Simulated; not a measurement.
# Simulated STM of V monolayer on Cr(110), started antiferromagnetic, part 3 of 4

Wanted: filled- and empty-state images of V monolayer on Cr(110), started antiferromagnetic.

Plane-wave DFT, PBE, built-in PAW (the session's first sound run).

So far, work function, upper face (eV): step 2 (relaxing the slab) 4.89.

### 3. Images and spectra (continued)

Level of this step: plane-wave DFT, PBE, built-in PAW; Tersoff-Hamann images.

Spin polarisation of the vacuum states at 4 A against energy, zero at the Fermi level:

```tsv
energy (eV)	mean over the cell	over the first top atom	over the second top atom	over V (atom 9)	over Cr (atom 7)
-1.90	-1.0e-7	-0.251	0.251	-0.251	-0.159
-1.70	-9.8e-8	0.0903	-0.0903	0.0903	-0.106
-1.50	-5.7e-7	0.120	-0.120	0.120	0.148
-1.30	2.1e-7	-0.137	0.137	-0.137	-0.137
-1.10	-1.9e-7	0.0160	-0.0160	0.0160	0.0252
-0.90	2.9e-7	0.0146	-0.0146	0.0146	0.0198
-0.70	1.9e-7	-0.0499	0.0499	-0.0499	-0.0361
-0.50	-1.7e-7	-0.00131	0.00131	-0.00131	-0.0193
-0.30	7.8e-7	0.00663	-0.00663	0.00663	-0.0235
-0.10	5.1e-9	-0.00123	0.00123	-0.00123	-9.9e-5
0.10	-4.7e-7	0.0280	-0.0280	0.0280	0.0354
0.30	-1.8e-7	0.0451	-0.0451	0.0451	0.127
0.50	6.8e-7	-0.0949	0.0949	-0.0949	-0.0285
0.70	-8.8e-7	-0.0316	0.0316	-0.0316	-0.0193
0.90	-1.8e-7	0.0258	-0.0258	0.0258	-0.0467
1.10	4.6e-7	0.0451	-0.0451	0.0451	-0.0187
1.30	8.4e-7	-0.00300	0.00300	-0.00300	-0.00557
1.50	-1.1e-7	-0.0757	0.0757	-0.0757	-0.0761
1.70	3.5e-7	-0.0644	0.0644	-0.0644	-0.0270
1.90	-5.6e-7	-0.00335	0.00335	-0.00335	-0.0641
```

States from -1 to 0 eV. Table of planar mean of the window's density by height over the top atom:

```tsv
height over the top atom (Å)	planar mean of the window's density (e/Å³)
1.50	0.0309
1.75	0.0201
2.00	0.0125
2.25	0.00752
2.50	0.00442
2.75	0.00256
3.00	0.00146
3.25	8.3e-4
3.50	4.7e-4
3.75	2.6e-4
4.00	1.5e-4
4.25	8.1e-5
4.50	4.4e-5
4.75	2.4e-5
5.00	1.3e-5
5.25	7.2e-6
5.50	3.9e-6
5.75	2.1e-6
6.00	1.2e-6
6.25	6.3e-7
6.50	3.4e-7
6.75	1.9e-7
7.00	1.0e-7
```

Projected DOS per atom over height of the atomic layer and energy from the Fermi level. Layers: Cr2 Cr2 Cr2 Cr2 V2 from below.

Ten even steps from '_' (0.12 states/eV) to '@' (3.19 states/eV), each cell a mean:
```
##++====##
**==++****
####%%##==
++@@%%%%==
::++**==--
--::::::==
--..__..--
==......--
--....::##
++------++
##++++++==
++====++--
**++++**--
++**##++::
::::--::..
::--::==::
--==--==..
..==----..
..----::__
__..::..__
__________
__________
```
Columns: height of the atomic layer (Å) from 8.5 to 16.6; rows upwards: energy from the Fermi level (eV) from -4.97 to 2.17.

Site moment by atom:

```tsv
atom	site moment (μB)
Cr1	-1.86
Cr2	1.86
Cr3	1.12
Cr4	-1.12
Cr5	-0.85
Cr6	0.85
Cr7	0.56
Cr8	-0.56
V9	-0.05
V10	0.05
```

Spin density in the ca plane at fractional y = 0.000, with atoms of Cr and V within 0.2 Å of it.

Ten even steps from '0' (-2.5 e/Å³) to '9' (0.0 e/Å³), each cell a mean:
```
98536999999997689999999999999999999999999999
99888999999999999999999999999999999999999999
99999999999999999999999999999999999999999999
99999999889999999999999999999999999999999999
99999998568999999997899999999999999999999999
99999997458999999986799999999999999999999999
99999999789999999998999999999999999999999999
99999999999999999999999999999999999999999999
99999999999999999999999999999999999999999999
99767999999998899999999999999999999999999999
97205899999996579999999999999999999999999999
```
Columns run along c (16.0 Å, from fractional 0.30 to 0.94 of the cell), rows up along a (4.1 Å). Atoms in or near the plane, at fractional coordinates: Cr at (0.34, 0.00), Cr at (0.42, 0.50), Cr at (0.50, 0.00), Cr at (0.58, 0.50), V at (0.66, 0.00).

Band density in the ca plane at fractional y = 0.000, with atoms of Cr and V within 0.2 Å of it.

Values in Å⁻³, 6 rows by 16 columns, each cell a mean:
```
0.05 0.10 0.01 0.00 0.02 0.05 0.00 0.00 0.03 0.08 0.01 0.00 0.00 0.00 0.00 0.00
0.02 0.01 0.01 0.01 0.00 0.00 0.01 0.01 0.01 0.02 0.01 0.00 0.00 0.00 0.00 0.00
0.02 0.01 0.03 0.07 0.00 0.00 0.03 0.08 0.01 0.02 0.01 0.00 0.00 0.00 0.00 0.00
0.02 0.01 0.02 0.05 0.00 0.00 0.02 0.05 0.01 0.02 0.01 0.00 0.00 0.00 0.00 0.00
0.03 0.01 0.01 0.01 0.01 0.01 0.00 0.01 0.01 0.02 0.01 0.00 0.00 0.00 0.00 0.00
0.06 0.16 0.01 0.00 0.03 0.07 0.00 0.00 0.05 0.12 0.01 0.00 0.00 0.00 0.00 0.00
```
Columns run along c (16.0 Å, from fractional 0.30 to 0.94 of the cell), rows up along a (4.1 Å). Atoms in or near the plane, at fractional coordinates: Cr at (0.34, 0.00), Cr at (0.42, 0.50), Cr at (0.50, 0.00), Cr at (0.58, 0.50), V at (0.66, 0.00).

Band density in the ca plane at fractional y = 0.000, with atoms of Cr and V within 0.2 Å of it.

Ten steps, logarithmic in the rise over the least value, from '0' (0.0 Å⁻³) to '9' (1.3 Å⁻³), each cell a mean:
```
35897421111247863222223589743210000000000000
34564211211124532222222356433210000000000000
34432112221112222223222234443210000000000000
33332223542212222235422233443210000000000000
33332236775322222468753223443211000000000000
33332246886322222479863223443211000000000000
33332234663222222347633233443210000000000000
33332222332112222224322234443210000000000000
34443111221113322222222245433210000000000000
34676311111225642222223478543210000000000000
36998421112258874222234699853210000000000000
```
Columns run along c (16.0 Å, from fractional 0.30 to 0.94 of the cell), rows up along a (4.1 Å). Atoms in or near the plane, at fractional coordinates: Cr at (0.34, 0.00), Cr at (0.42, 0.50), Cr at (0.50, 0.00), Cr at (0.58, 0.50), V at (0.66, 0.00).

By hand: a state at energy E under a flat barrier decays with κ = 0.512 √(barrier in eV) Å⁻¹. For the window at +0.3 V the mean barrier is 4.91 − (+0.15) = 4.76 eV, so κ = 1.12 Å⁻¹ for states at the zone centre; the fit gives 1.12 Å⁻¹. The two agree.

Over the biases and setpoints the corrugation runs from 0.010 to 0.041 Å.

### 4. The same run with other settings

A run with a changed input: it repeats the earlier run that gave the images with kpoints.mp_grid.grid from [16, 20, 1] to [4, 5, 1]; its output block differs too.

The input, input.yaml:

```yaml
crystal:
  lattice:
    - [4.0729350596, 0.0, 0.0]
    - [0.0, 2.88, 0.0]
    - [0.0, 0.0, 25.1458701193]
  atoms:
    - { symbol: Cr, position: [0.0, 0.0, 0.3380276745] }
    - { symbol: Cr, position: [0.5, 0.5, 0.3380276745] }
    - { symbol: Cr, position: [0.0, 0.5, 0.4190138373] }
    - { symbol: Cr, position: [0.5, 0.0, 0.4190138373] }
    - { symbol: Cr, position: [0.0, 0.0, 0.4990198948] }
    - { symbol: Cr, position: [0.5, 0.5, 0.4990198896] }
    - { symbol: Cr, position: [0.0, 0.5, 0.578648299] }
    - { symbol: Cr, position: [0.5, 0.0, 0.5786482824] }
    - { symbol: V, position: [0.0, 0.0, 0.6596689756], spin: 3.0 }
    - { symbol: V, position: [0.5, 0.5, 0.659668973], spin: -3.0 }
magnetization:
  spin_polarized: true
kpoints:
  mp_grid: { grid: [4, 5, 1] }
hamiltonian:
  xc: pbe
scf:
  occupations: { method: fermi_dirac, width: 0.05 }
  convergence: { dr2_threshold: 1.0e-09 }
  n_extra_bands: 22
efield:
  axis: 3
  dipole_correction: true
  ramp_position: 0.97
  ramp_width: 0.06
output:
  band_densities: [{ e_range: [-1.0, 0] }, { e_range: [0, 1.0] }]
  write_potential: true
  write_density: true
  volumetric_format: npy
```

On the command line:

```sh
dft run input.yaml --threads 4 --pin off --max-ram 6144MiB --backend cpu --events-out ev --progress --plain --runs-dir out
```

Numbers of over 12 decimals in the logs are rounded to 6 here.

What it wrote:

```text
[...]
Crystal: 10 atoms, lattice volume = 294.962 Å³
Basis set: ecut = 420 eV, 5777 PW (Γ)
Bands: 91, of which v1, the nominal top of the filled ones, is band 69 counted from 1 (68 counted from 0)
Symmetry: 4 space group operations
k-points: 9 of 20
[...]
Starting moments: Σ|m| = 6 μB on 2 of 10 sites
[...]
SCF iter   1: F=—  HF=-32862.969041 eV  |F-HF|=—  |Δ(HF+E_count)|=         —  Δρ=9.07e-2 (↑9.07e-2 ↓9.07e-2)  dr2=9.58e1  dr2_m=8.73e0  M=0.000 μB ∫|m|=0.994 μB  β_m=0.30  ethr=3.10e-3  p=0.000 e·Å  D=4.21e-7 V/Å  ΔV_dip=-0.00 eV  dr2_dipole=2.06e1  V_vac-E_F(+/−)=7.16/7.16 eV  ⟨swp⟩=8.1  Hψ=7297  notcnv=0  defer=6
[...]
SCF iter  29: F=-32842.643292 eV  HF=-32842.643292 eV  |F-HF|=4.37e-10  |Δ(HF+E_count)|=  4.66e-10  Δρ=8.96e-8 (↑8.96e-8 ↓8.39e-8)  dr2=3.30e-10  dr2_m=6.94e-12  M=0.000 μB ∫|m|=10.241 μB  ethr=1.00e-12  p=-0.010 e·Å  D=-6.19e-3 V/Å  ΔV_dip=0.16 eV  dr2_dipole=1.39e-10  V_vac-E_F(+/−)=4.92/4.76 eV  ⟨swp⟩=9.9  Hψ=6360  notcnv=0
SCF 1 converged in 29 iterations: F = -32842.643292 eV  dr2 = 3.30e-10
[...]
Starting moments: Σ|m| = 20.54 μB on 10 of 10 sites
SCF iter   1: F=—  HF=-32863.952030 eV  |F-HF|=—  |Δ(HF+E_count)|=         —  Δρ=1.14e-1 (↑9.29e-2 ↓1.14e-1)  dr2=9.89e1  dr2_m=1.63e1  M=-0.262 μB ∫|m|=6.170 μB  β_m=0.32  ethr=3.10e-3  p=0.000 e·Å  D=4.21e-7 V/Å  ΔV_dip=-0.00 eV  dr2_dipole=2.33e1  V_vac-E_F(+/−)=7.15/7.15 eV  ⟨swp⟩=8.6  Hψ=7390  notcnv=0  defer=4
[...]
SCF iter  16: F=—  HF=-32842.643292 eV  |F-HF|=—  |Δ(HF+E_count)|=   1.65e-7  Δρ=1.19e-5 (↑1.16e-5 ↓1.19e-5)  dr2=8.14e-7  dr2_m=2.03e-7  M=-0.000 μB ∫|m|=10.244 μB  β_m=0.67  ethr=1.57e-9  p=-0.010 e·Å  D=-6.20e-3 V/Å  ΔV_dip=0.16 eV  dr2_dipole=4.53e-8  V_vac-E_F(+/−)=4.92/4.76 eV  ⟨swp⟩=2.3  Hψ=2965  notcnv=0  defer=72
[...]
SCF converged after 29 iterations
Magnetization: 0.0000 μB (69.0000 up, 69.0000 down)
Absolute magnetization: 10.2547 μB (∫|ρ↑−ρ↓|, with the PAW one-centre terms)
[...]
Per-site moments (μB) at R_I (Å): [(-1.902330, 1.028838), (1.902330, 1.028838), (1.155537, 1.020554), (-1.155537, 1.020554), (-0.903568, 1.017371), (0.903567, 1.017371), (0.654959, 1.017371), (-0.654960, 1.017371), (0.033749, 1.028838), (-0.033748, 1.028838)]
Free energy (F): -32842.643292 eV
[...]
Internal energy: -32842.583709 eV  (E = F + TS)
E sigma→0 (E₀):  -32842.613501 eV
Entropy (-TS):   -0.059583 eV (-5.958 meV/atom)
Fermi energy:    4.883299 eV
Dipole field:    D = -0.006176 V/Å  (p = -0.010067 e·Å, saw-weighted, corrected)
Work function:   Φ+ = 4.9163 eV   Φ− = 4.7610 eV
[...]
--- Band table (eV; the first three rows and the last of 18) ---
  k-point 0 ↑: bands = [... 65 lower, 4.2894, 4.5128, 4.8842, 5.2516, 5.4396, 5.6563, 5.7298, 5.7700, ... 18 higher]
  k-point 1 ↑: bands = [... 65 lower, 4.1659, 4.4734, 4.5573, 4.8820, 5.1294, 5.1435, 5.6984, 5.7120, ... 18 higher]
  k-point 2 ↑: bands = [... 65 lower, 4.0190, 4.1038, 4.3734, 4.5841, 4.7537, 4.8138, 5.0474, 5.2107, ... 18 higher]
  k-point 8 ↓: bands = [... 65 lower, 4.3753, 4.8400, 5.0868, 5.5006, 5.6404, 5.8111, 5.8797, 5.9574, ... 18 higher]
--- Band densities, each state counted as filled ---
  window                                       electrons  max residual (eV)  cut levels
  e_range: [-1, 0]                   5.700000 + 5.700000             3.2e-6           0
  e_range: [0, 1]                    6.250000 + 6.250000             2.7e-4           0
```

It took 69 s on 4 threads of Arm Neoverse V2, shared host; peak memory 1.2 GiB.

```tsv
quantity	this run	earlier run	difference
work function, upper face (eV)	4.916	4.905	0.011
work function, lower face (eV)	4.761	4.864	-0.10
dipole along the normal (e·Å)	-0.01007	-0.002666	-0.0074
decay constant at -1 V (Å⁻¹)	1.170	1.176	-0.0053
corrugation at -1 V, setpoint from 3.5 Å (Å)	0.01717	0.02047	-0.0033
corrugation at -1 V, setpoint from 3.5 Å, polarised tip (Å)	0.02343	0.02505	-0.0016
decay constant at +1 V (Å⁻¹)	1.107	1.106	7.0e-4
corrugation at +1 V, setpoint from 3.5 Å (Å)	0.01636	0.01031	0.0061
```

What moves beyond 0.01 in its unit (for the dipole 0.5 % and 5e-5 e·Å, for corrugations under 0.1 Å a tenth of their size): dipole along the normal (-0.0074 e·Å), work function, lower face (-0.103 eV), corrugation at +1 V, setpoint from 3.5 Å (+0.00605 Å), corrugation at -1 V, setpoint from 3.5 Å (-0.00329 Å) and work function, upper face (+0.0109 eV).

The change shows in the results, which are not taken further.

[end of part 3 of 4]

[Logs are printed without paths, hosts, clocks, repeated set-up lines and the standing remarks that a program may print on its own settings, such as how far it seeks lower states.]

[Hosts, paths, dates, database ids (printed as entryN), source tags and the programs' standing remarks are cut or masked in the printed files.]
